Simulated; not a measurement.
# The stack of 1T-ZrS2 under arsenene, shifted by two thirds of the diagonal between two gates, part 2 of 3

Aim: screening and gap of the neutral stack of 1T-ZrS2 under arsenene, shifted by two thirds of the diagonal between oppositely charged gates.

Plane-wave DFT, PBEsol-D3(BJ), built-in PAW.

So far. Step 2 (Relaxation): The lattice constant a goes from 3.645 to 3.563 Å.

## Step 3: Gated layer, displacement field 0, start network

The slab is cut off from its images along the normal. Two sheets of opposite charge stand for the gates, so the stack stays neutral in a displacement field; barriers ahead of the sheets keep electrons from leaking to them. The uncharged case sets the zero.

The cell differs from the one that the last finished run ended in (c 46.151 → 45.194 Å).

The input, input.yaml:

```yaml
crystal:
  lattice:
    - [3.5627843031, 0.0, 0.0]
    - [-1.7813921516, 3.0854617147, 0.0]
    - [0.0, 0.0, 45.1943175468]
  atoms:
    - { symbol: S, position: [0.6666666667, 0.3333333333, 0.4159814999] }
    - { symbol: Zr, position: [0.0, 0.0, 0.4487215482] }
    - { symbol: S, position: [0.3333333333, 0.6666666667, 0.4813673163] }
    - { symbol: As, position: [0.3333333333, 0.6666666667, 0.5534255046] }
    - { symbol: As, position: [0.0, 0.0, 0.5840185001] }
  periodic: [true, true, false]
  symmetry: { detect: true }
kpoints:
  mp_grid: { grid: [48, 48, 1] }
  band_path:
    path: [[0, 0, 0], [0.5, 0, 0], [0.33333333, 0.33333333, 0], [0, 0, 0]]
    npoints: 16
hamiltonian:
  xc: pbesol
  dispersion: d3bj
scf:
  occupations: { method: fermi_dirac, width: 0.05 }
  convergence: { dr2_threshold: 1.0e-10 }
output:
  forces: true
  eigenvalues: true
  dos: { projected: true, e_range: [-3, 3], de: 0.01 }
  write_potential: true
  write_density: true
  volumetric_format: npy
  elf: true
external_charges:
  - { charge: 0, barrier: 10, axis: 3, height: 28.894, sigma: 0.25 }
  - { charge: 0, barrier: 10, axis: 3, height: 16.3, sigma: 0.25 }
```

Command:

```
dft run input.yaml --threads 8 --pin off --max-ram 12288MiB --backend cpu --events-out ev --progress --plain --runs-dir out
```

Numbers of over 12 decimals in the logs are rounded to 6 here.

What it wrote:

```text
[...]
Crystal: 5 atoms, lattice volume = 496.814 Å³
Basis set: ecut = 420 eV, 9565 PW (Γ), exchange–correlation on 48×48×640 points (8 copies of the dense FFT grid, shifted against one another)
Bands: 33, of which v1, the nominal top of the filled ones, is band 27 counted from 1 (26 counted from 0)
Symmetry: 6 space group operations
[...]
k-points: 217 of 2304 (time reversal used)
[...]
SCF iter   1: F=—  HF=-15530.097637 eV  |F-HF|=—  |Δ(HF+E_count)|=         —  Δρ=2.23e-3  dr2=1.02e-1  ethr=1.77e-3  ⟨swp⟩=17.1  Hψ=55947  notcnv=0
[...]
SCF iter  14: F=-15530.076912 eV  HF=-15530.076912 eV  |F-HF|=2.55e-11  |Δ(HF+E_count)|=  6.73e-11  Δρ=4.63e-8  dr2=4.76e-11  ethr=1.00e-12  ⟨swp⟩=8.3  Hψ=43979  notcnv=0
SCF 1 converged in 14 iterations: F = -15530.076912 eV  dr2 = 4.76e-11
[...]
NSCF: frozen V_eff on 49 k-points
[...]
SCF converged after 14 iterations
Free energy (F): -15530.076912 eV
[...]
Internal energy: -15530.076331 eV  (E = F + TS)
E sigma→0 (E₀):  -15530.076621 eV
Entropy (-TS):   -0.000581 eV (-0.116 meV/atom)
Fermi energy:    -5.146180 eV
[...]
--- Forces (eV/Å), atoms and charges each counted from 1 ---
  atom   1  S      0.00000000     0.00000000     0.07975294
  atom   2  Zr     0.00000000    -0.00000000     0.00673460
  atom   3  S      0.00000000    -0.00000000     0.00099624
  atom   4  As     0.00000000     0.00000000    -0.01876029
  atom   5  As    -0.00000000     0.00000000    -0.15105941
  external charge   1     0.00000000     0.00000000     0.17076399
  external charge   2     0.00000000     0.00000000    -0.08842949
  max |Σ_I F_I| component, the external charges' with the atoms': 1.42e-6 eV/Å
--- Band table (eV; the first three rows and the last of 217) ---
  k-point 0: bands = [... 23 lower, -5.7782, -5.5847, -5.4157, -5.4157, -4.1332, -4.1332, -3.4576, -3.0477, ... 2 higher]
  k-point 1: bands = [... 23 lower, -5.7954, -5.5890, -5.4867, -5.4307, -4.1239, -4.1128, -3.4196, -3.0068, ... 2 higher]
  k-point 2: bands = [... 23 lower, -5.8442, -5.7212, -5.5511, -5.4746, -4.1023, -4.0548, -3.3419, -2.8829, ... 2 higher]
  k-point 216: bands = [... 23 lower, -7.7807, -7.6680, -7.4190, -7.0403, -3.6011, -3.2245, -2.6616, -2.6038, ... 2 higher]
```

Elapsed: 76 s, on 8 threads of Arm Neoverse V2, shared host; peak memory 2.9 GiB.

This step gave:

```
energy at zero smearing                                                             : -15530.0766 eV
gap along the path                                                                  : 0.4660 eV
smallest direct gap along the path                                                  : 1.110 eV
gap, the smaller of path and mesh                                                   : 0.4660 eV
potential beyond the upper barrier and gate, less the barrier, from the Fermi level : 4.750 eV
```

Running mean over a fixed 2.7 Å (it still follows the layers) of the planar mean; beyond a gate it holds the 10 eV model barrier. Electron's electrostatic potential energy less the Fermi level against z:

```tsv
z (Å)	electron's electrostatic potential energy less the Fermi level (eV)
4	15.5
5	15.5
6	15.5
7	15.5
8	15.5
9	15.5
10	15.5
11	15.5
12	15.5
13	15.5
14	15.5
15	15.1
16	11.6
17	6.88
18	0.442
19	-5.47
20	-9.04
21	-8.55
22	-2.61
23	1.20
24	1.33
25	-1.99
26	-2.78
27	-0.126
28	4.65
29	10.0
30	13.8
31	14.7
32	14.8
33	14.8
34	14.8
35	14.8
36	14.8
37	14.8
38	14.8
39	14.8
40	14.8
41	14.8
```

The density of states has structure finer than the step of the table below, so its rows give means over 0.2 eV, whole bins alone (the curve runs from -3 to 2.19 eV). Peaks (eV: height): -2.83: 7.80, -2.34: 5.72, -1.57: 10.3, -1.45: 7.92, -0.29: 6.77, 1.08: 3.35, 1.83: 4.87.

Table of density of states by energy, zero at the Fermi level of the run, which the smearing sets inside the gap; means over each step:

energy (eV), density of states (states/eV a cell) and a bar:
```
     -2.8        4.9 #######################
     -2.6        3.6 #################
     -2.4        3.5 ################
     -2.2        4.6 #####################
     -2.0        3.7 #################
     -1.8        3.9 ##################
     -1.6        6.5 ##############################
     -1.4        3.5 ################
     -1.2        1.9 #########
     -1.0        1.6 ########
     -0.8        1.5 #######
     -0.6        1.3 ######
     -0.4        2.7 #############
     -0.2        0.5 ##
      0.0        0.0 
      0.2        0.4 ##
      0.4        1.0 #####
      0.6        1.1 #####
      0.8        1.3 ######
      1.0        2.0 #########
      1.2        2.1 ##########
      1.4        2.4 ###########
      1.6        2.9 ##############
      1.8        3.3 ###############
      2.0        2.9 ##############
```

Projected DOS per atom over height of the atomic layer and energy from the Fermi level. Layers: S Zr S As As from below.

Values in states/eV, 22 rows by 5 columns, each cell a mean:
```
0.18 1.02 0.19 0.66 0.70
0.21 1.22 0.21 0.69 0.73
0.17 1.11 0.19 0.61 0.62
0.19 1.35 0.19 0.22 0.22
0.22 1.71 0.21 0.01 0.03
0.18 1.04 0.17 0.02 0.03
0.15 0.80 0.14 0.02 0.04
0.13 0.70 0.12 0.01 0.03
0.05 0.28 0.04 0.00 0.01
0.00 0.00 0.00 0.00 0.00
0.26 0.08 0.22 0.79 0.79
0.11 0.05 0.11 0.53 0.55
0.19 0.06 0.20 0.50 0.51
0.23 0.09 0.24 0.52 0.53
0.29 0.13 0.32 0.58 0.59
1.33 0.26 1.26 0.97 1.02
1.67 0.36 1.47 0.66 0.66
1.38 0.31 1.02 0.53 0.50
1.52 0.33 0.97 0.77 0.81
0.90 0.30 0.74 0.70 0.80
0.96 0.50 0.85 0.71 0.93
1.30 0.73 1.02 0.41 0.53
```
Columns: height of the atomic layer (Å) from 18.8 to 26.4 (not evenly spaced); rows upwards: energy from the Fermi level (eV) from -2.98 to 2.17.

Electronic bands along the path, in eV, zero at the Fermi level of the run, which the smearing sets inside the gap:

```tsv
point	band 24	band 25	band 26	band 27	band 28	band 29	band 30	band 31
Γ	-0.63	-0.44	-0.27	-0.27	1.01	1.01	1.69	2.10
halfway	-1.56	-1.56	-1.46	-0.42	0.69	1.46	2.29	2.63
M	-2.34	-2.24	-1.59	-1.57	0.20	1.69	2.84	3.02
halfway	-2.74	-2.60	-2.25	-1.61	1.04	2.27	2.85	3.00
K	-2.63	-2.52	-2.27	-1.89	1.55	1.92	2.48	2.54
halfway	-2.65	-2.34	-1.50	-0.44	1.39	1.61	2.56	3.11
Γ	-0.63	-0.44	-0.27	-0.27	1.01	1.01	1.69	2.10
```

Force by atom:

```tsv
atom	x (eV/Å)	y (eV/Å)	z (eV/Å)	size
S1	0.000	0.000	0.080	0.080
Zr2	0.000	0.000	0.007	0.007
S3	0.000	0.000	0.001	0.001
As4	0.000	0.000	-0.019	0.019
As5	0.000	0.000	-0.151	0.151
```

Electrostatic potential energy in the ca plane at fractional y = 0.667, with atoms of S and As within 0.2 Å of it. With pseudopotentials it is smooth inside the atoms' cores, unlike the true potential.

Ten even steps from '0' (-28 eV) to '9' (10 eV), each cell a mean:
```
99987776655543335666777766666544566777999999
99987776655443235667777776666544566777999999
99987777665544345566677766655555566777999999
99987777766655555334667664223556667777999999
99987777776666651000366642352256667777999999
99987777777666640000156632895146677777999999
99987777777666650000266642784156677777999999
99987777766665553102567653111456667777999999
99987777666554455556677765445555666777999999
```
Columns run along c (16.0 Å, from fractional 0.34 to 0.69 of the cell; values clipped at the 3rd and 97th percentile), rows up along a (3.6 Å). Atoms in or near the plane, at fractional coordinates: S at (0.48, 0.33), As at (0.55, 0.33).

ELF in the ca plane at fractional y = 0.667, with atoms of S and As within 0.2 Å of it. It is the smooth field of the valence electrons, not physical close to the nuclei.

Ten even steps from '0' (0.00) to '9' (0.88), each cell a mean:
```
00000147899732111333100012235566776420000000
00000257899732210111000000124556787520000000
00000135788621113666410134556666665310000000
00000012455421147999840378766665432100000000
00000000011111479779961488645543100000000000
00000000000012688206972597323542100000000000
00000000000012588437971588424542100000000000
00000001233211369999951488766653211000000000
00000024677521125888620257666665553200000000
```
Columns run along c (16.0 Å, from fractional 0.34 to 0.69 of the cell), rows up along a (3.6 Å). Atoms in or near the plane, at fractional coordinates: S at (0.48, 0.33), As at (0.55, 0.33).

Valence density in the ca plane at fractional y = 0.667, with atoms of S and As within 0.2 Å of it. It is the smooth field of the valence electrons, not physical close to the nuclei.

Ten steps, logarithmic in the rise over the least value, from '0' (0 e/Å³) to '9' (26 e/Å³), each cell a mean:
```
00000000000000000011222111111000000000111111
00000000000000000011222221100000000000111111
00000000000000000001111111111100000011111110
00000000000000000000111111122211000122221100
00000000000000000000000011233331001257631100
00000000000000000000000011331232101379952100
00000000000000000000000011232332001368842100
00000000000000000000000011233321001234421100
00000000000000000001111111112110000011111110
```
Columns run along c (16.0 Å, from fractional 0.26 to 0.61 of the cell), rows up along a (3.6 Å). Atoms in or near the plane, at fractional coordinates: S at (0.48, 0.33), As at (0.55, 0.33).

The gap, the smaller of path and mesh, is 0.466 eV.

## Step 4: Gated layer, displacement field 0.543 V/nm

Edit input.yaml of step 3 so:

```diff
@@ -27,3 +27,2 @@
   eigenvalues: true
-  dos: { projected: true, e_range: [-3, 3], de: 0.01 }
   write_potential: true
@@ -31,5 +30,6 @@
   volumetric_format: npy
-  elf: true
 external_charges:
   - { charge: 0, barrier: 10, axis: 3, height: 28.894, sigma: 0.25 }
+  - { charge: -0.003298, axis: 3, height: 30.394, sigma: 0.33 }
   - { charge: 0, barrier: 10, axis: 3, height: 16.3, sigma: 0.25 }
+  - { charge: 0.003298, axis: 3, height: 14.8, sigma: 0.33 }
```

What it wrote:

```text
[...]
Crystal: 5 atoms, lattice volume = 496.814 Å³
Basis set: ecut = 420 eV, 9565 PW (Γ), exchange–correlation on 48×48×640 points (8 copies of the dense FFT grid, shifted against one another)
Bands: 33, of which v1, the nominal top of the filled ones, is band 27 counted from 1 (26 counted from 0)
Symmetry: 6 space group operations
[...]
k-points: 217 of 2304 (time reversal used)
[...]
SCF iter   1: F=—  HF=-15531.004686 eV  |F-HF|=—  |Δ(HF+E_count)|=         —  Δρ=1.83e-2  dr2=5.63e0  ethr=3.10e-3  ⟨swp⟩=15.0  Hψ=54459  notcnv=0
[...]
SCF iter  16: F=-15530.078974 eV  HF=-15530.078974 eV  |F-HF|=0.00e0  |Δ(HF+E_count)|=  1.46e-11  Δρ=3.09e-8  dr2=1.63e-11  ethr=1.00e-12  ⟨swp⟩=9.8  Hψ=43560  notcnv=0
SCF 1 converged in 16 iterations: F = -15530.078974 eV  dr2 = 1.63e-11
[...]
SCF converged after 16 iterations
Free energy (F): -15530.078974 eV
[...]
Internal energy: -15530.078277 eV  (E = F + TS)
E sigma→0 (E₀):  -15530.078625 eV
Entropy (-TS):   -0.000697 eV (-0.139 meV/atom)
Fermi energy:    -5.141608 eV
[...]
--- Forces (eV/Å), atoms and charges each counted from 1 ---
  atom   1  S      0.00000000     0.00000000     0.07061900
  atom   2  Zr     0.00000000    -0.00000000     0.02363820
  atom   3  S     -0.00000000    -0.00000000    -0.00363777
  atom   4  As     0.00000000     0.00000000    -0.01891658
  atom   5  As    -0.00000000     0.00000000    -0.15050132
  external charge   1     0.00000000     0.00000000     0.16845027
  external charge   2     0.00000000     0.00000000    -0.00009017
  external charge   3     0.00000000     0.00000000    -0.08965083
  external charge   4     0.00000000     0.00000000     0.00008929
  max |Σ_I F_I| component, the external charges' with the atoms': 9.06e-8 eV/Å
--- Band table (eV; the first three rows and the last of 217) ---
  k-point 0: bands = [... 23 lower, -5.7854, -5.5674, -5.3948, -5.3948, -4.1395, -4.1395, -3.4504, -3.0394, ... 2 higher]
  k-point 1: bands = [... 23 lower, -5.8026, -5.5709, -5.4668, -5.4099, -4.1303, -4.1192, -3.4146, -2.9964, ... 2 higher]
  k-point 2: bands = [... 23 lower, -5.8514, -5.7001, -5.5349, -5.4537, -4.1086, -4.0611, -3.3413, -2.8681, ... 2 higher]
  k-point 216: bands = [... 23 lower, -7.7936, -7.6667, -7.4044, -7.0275, -3.5792, -3.2308, -2.6672, -2.6100, ... 2 higher]
```

It took 78 s on 8 threads; peak memory 2.9 GiB; 10 min of CPU time.

This step gave:

```yaml
energy_at_zero_smearing: -15530.0786 eV
gap_along_the_path: 0.4387 eV
smallest_direct_gap_along_the_path: 1.090 eV
gap_the_smaller_of_path_and_mesh: 0.4387 eV
potential_beyond_the_upper_barrier_and_gate_less_the_barrier_from_the_fermi_level: 4.922 eV
```

The electronic bands at the labelled points (eV, zero at the Fermi level of the run, which the smearing sets inside the gap):

```tsv
point	band 24	band 25	band 26	band 27	band 28	band 29	band 30	band 31
Γ	-0.64	-0.43	-0.25	-0.25	1.00	1.00	1.69	2.10
halfway	-1.56	-1.56	-1.44	-0.41	0.68	1.47	2.28	2.62
M	-2.34	-2.22	-1.58	-1.58	0.19	1.71	2.86	3.01
halfway	-2.74	-2.60	-2.26	-1.60	1.03	2.29	2.84	2.99
K	-2.65	-2.53	-2.26	-1.89	1.56	1.91	2.47	2.53
halfway	-2.63	-2.35	-1.51	-0.43	1.38	1.60	2.58	3.10
Γ	-0.64	-0.43	-0.25	-0.25	1.00	1.00	1.69	2.10
```

Force by atom:

```tsv
atom	x (eV/Å)	y (eV/Å)	z (eV/Å)	size
S1	0.000	0.000	0.071	0.071
Zr2	0.000	0.000	0.024	0.024
S3	0.000	0.000	-0.004	0.004
As4	0.000	0.000	-0.019	0.019
As5	0.000	0.000	-0.151	0.151
```

The gap, the smaller of path and mesh, is 0.439 eV.

## Step 5: Gated layer, displacement field 1.09 V/nm

Edit input.yaml of step 4 so:

```diff
@@ -32,4 +32,4 @@
   - { charge: 0, barrier: 10, axis: 3, height: 28.894, sigma: 0.25 }
-  - { charge: -0.003298, axis: 3, height: 30.394, sigma: 0.33 }
+  - { charge: -0.006596, axis: 3, height: 30.394, sigma: 0.33 }
   - { charge: 0, barrier: 10, axis: 3, height: 16.3, sigma: 0.25 }
-  - { charge: 0.003298, axis: 3, height: 14.8, sigma: 0.33 }
+  - { charge: 0.006596, axis: 3, height: 14.8, sigma: 0.33 }
```

What it wrote:

```text
[...]
Crystal: 5 atoms, lattice volume = 496.814 Å³
Basis set: ecut = 420 eV, 9565 PW (Γ), exchange–correlation on 48×48×640 points (8 copies of the dense FFT grid, shifted against one another)
Bands: 33, of which v1, the nominal top of the filled ones, is band 27 counted from 1 (26 counted from 0)
Symmetry: 6 space group operations
[...]
k-points: 217 of 2304 (time reversal used)
[...]
--- Band table (eV; the first three rows and the last of 217) ---
  k-point 0: bands = [... 23 lower, -5.7924, -5.5503, -5.3746, -5.3746, -4.1456, -4.1456, -3.4442, -3.0305, ... 2 higher]
  k-point 1: bands = [... 23 lower, -5.8096, -5.5532, -5.4474, -5.3896, -4.1363, -4.1252, -3.4104, -2.9855, ... 2 higher]
  k-point 2: bands = [... 23 lower, -5.8584, -5.6794, -5.5190, -5.4335, -4.1147, -4.0672, -3.3411, -2.8531, ... 2 higher]
  k-point 216: bands = [... 23 lower, -7.8061, -7.6669, -7.3887, -7.0148, -3.5579, -3.2368, -2.6726, -2.6160, ... 2 higher]
[key lines of the parts left out:]
SCF converged after 15 iterations
Free energy (F): -15530.079942 eV
Fermi energy:    -5.136948 eV
```

Wall time 72 s (8 threads); peak memory 2.9 GiB.

The gap, the smaller of path and mesh, is 0.412 eV.

## Step 6: Gated layer, displacement field 2.17 V/nm

Edit input.yaml of step 5 so:

```diff
@@ -27,2 +27,3 @@
   eigenvalues: true
+  dos: { projected: true, e_range: [-3, 3], de: 0.01 }
   write_potential: true
@@ -30,6 +31,7 @@
   volumetric_format: npy
+  elf: true
 external_charges:
   - { charge: 0, barrier: 10, axis: 3, height: 28.894, sigma: 0.25 }
-  - { charge: -0.006596, axis: 3, height: 30.394, sigma: 0.33 }
+  - { charge: -0.013191, axis: 3, height: 30.394, sigma: 0.33 }
   - { charge: 0, barrier: 10, axis: 3, height: 16.3, sigma: 0.25 }
-  - { charge: 0.006596, axis: 3, height: 14.8, sigma: 0.33 }
+  - { charge: 0.013191, axis: 3, height: 14.8, sigma: 0.33 }
```

What it wrote:

```text
[...]
Crystal: 5 atoms, lattice volume = 496.814 Å³
Basis set: ecut = 420 eV, 9565 PW (Γ), exchange–correlation on 48×48×640 points (8 copies of the dense FFT grid, shifted against one another)
Bands: 33, of which v1, the nominal top of the filled ones, is band 27 counted from 1 (26 counted from 0)
Symmetry: 6 space group operations
[...]
k-points: 217 of 2304 (time reversal used)
[...]
--- Band table (eV; the first three rows and the last of 217) ---
  k-point 0: bands = [... 23 lower, -5.8057, -5.5170, -5.3360, -5.3360, -4.1565, -4.1565, -3.4346, -3.0109, ... 2 higher]
  k-point 1: bands = [... 23 lower, -5.8229, -5.5188, -5.4101, -5.3510, -4.1473, -4.1362, -3.4044, -2.9623, ... 2 higher]
  k-point 2: bands = [... 23 lower, -5.8716, -5.6396, -5.4881, -5.3948, -4.1258, -4.0783, -3.3419, -2.8231, ... 2 higher]
  k-point 216: bands = [... 23 lower, -7.8303, -7.6705, -7.3551, -6.9901, -3.5174, -3.2478, -2.6826, -2.6268, ... 2 higher]
[key lines of the parts left out:]
SCF converged after 16 iterations
Free energy (F): -15530.078606 eV
Fermi energy:    -5.127423 eV
```

It took 77 s on 8 threads; peak memory 2.9 GiB.

The gap, the smaller of path and mesh, is 0.362 eV.

## Step 7: Gated layer, displacement field 4.34 V/nm

Edit input.yaml of step 6 so:

```diff
@@ -34,4 +34,4 @@
   - { charge: 0, barrier: 10, axis: 3, height: 28.894, sigma: 0.25 }
-  - { charge: -0.013191, axis: 3, height: 30.394, sigma: 0.33 }
+  - { charge: -0.026383, axis: 3, height: 30.394, sigma: 0.33 }
   - { charge: 0, barrier: 10, axis: 3, height: 16.3, sigma: 0.25 }
-  - { charge: 0.013191, axis: 3, height: 14.8, sigma: 0.33 }
+  - { charge: 0.026383, axis: 3, height: 14.8, sigma: 0.33 }
```

What it wrote:

```text
[...]
Crystal: 5 atoms, lattice volume = 496.814 Å³
Basis set: ecut = 420 eV, 9565 PW (Γ), exchange–correlation on 48×48×640 points (8 copies of the dense FFT grid, shifted against one another)
Bands: 33, of which v1, the nominal top of the filled ones, is band 27 counted from 1 (26 counted from 0)
Symmetry: 6 space group operations
[...]
k-points: 217 of 2304 (time reversal used)
[...]
--- Band table (eV; the first three rows and the last of 217) ---
  k-point 0: bands = [... 23 lower, -5.8286, -5.4548, -5.2668, -5.2668, -4.1740, -4.1740, -3.4229, -2.9682, ... 2 higher]
  k-point 1: bands = [... 23 lower, -5.8458, -5.4549, -5.3429, -5.2818, -4.1649, -4.1538, -3.3982, -2.9142, ... 2 higher]
  k-point 2: bands = [... 23 lower, -5.8944, -5.5674, -5.4301, -5.3256, -4.1435, -4.0960, -3.3454, -2.7653, ... 2 higher]
  k-point 216: bands = [... 23 lower, -7.8742, -7.6833, -7.2865, -6.9437, -3.4444, -3.2653, -2.6992, -2.6441, ... 2 higher]
[key lines of the parts left out:]
SCF converged after 14 iterations
Free energy (F): -15530.062945 eV
Fermi energy:    -5.107804 eV
```

The job ended after 73 s (8 threads; peak memory 2.9 GiB).

The gap, the smaller of path and mesh, is 0.274 eV.

## Step 8: The series together

This step: plane-wave DFT, PBEsol-D3(BJ), built-in PAW; response to a displacement field between two gates.

The potential behind each gate is read from every run and counted from the uncharged case.

This step gave:

- electrostatic distance between the gates: 6.428 Å
- geometric distance between the gates: 15.59 Å

Electron's potential behind the upper gate less behind the lower, less the value without field. Table of step of the electron's potential energy between the gates by displacement field D/eps0:

```tsv
displacement field D/eps0 (V/nm)	step of the electron's potential energy between the gates (eV)
0.00	0
0.54	0.353
1.09	0.704
2.17	1.40
4.34	2.79
```

The smaller of the gaps on the path and on the k-mesh, counted as 0 under 0.03 eV. Table of gap by displacement field D/eps0:

```tsv
displacement field D/eps0 (V/nm)	gap (eV)
0.00	0.466
0.54	0.439
1.09	0.412
2.17	0.362
4.34	0.275
```

By hand: 4.34 V/nm over the 15.59 Å between the sheets would give 6.77 V in vacuum; the run has 2.79 V, as over 6.43 Å.

(Continued in part 3 of 3.)

[Logs are printed without paths, hosts, clocks, repeated set-up lines and the standing remarks that a program may print on its own settings, such as how far it seeks lower states.]

[Hosts, paths, dates, database ids (printed as entryN), source tags and the programs' standing remarks are cut or masked in the printed files.]

[Maps of the electrostatic potential energy from the program leave out the sawtooth potential of an applied field or a dipole correction, so their vacuum need not be flat; planar profiles and work functions include it.]
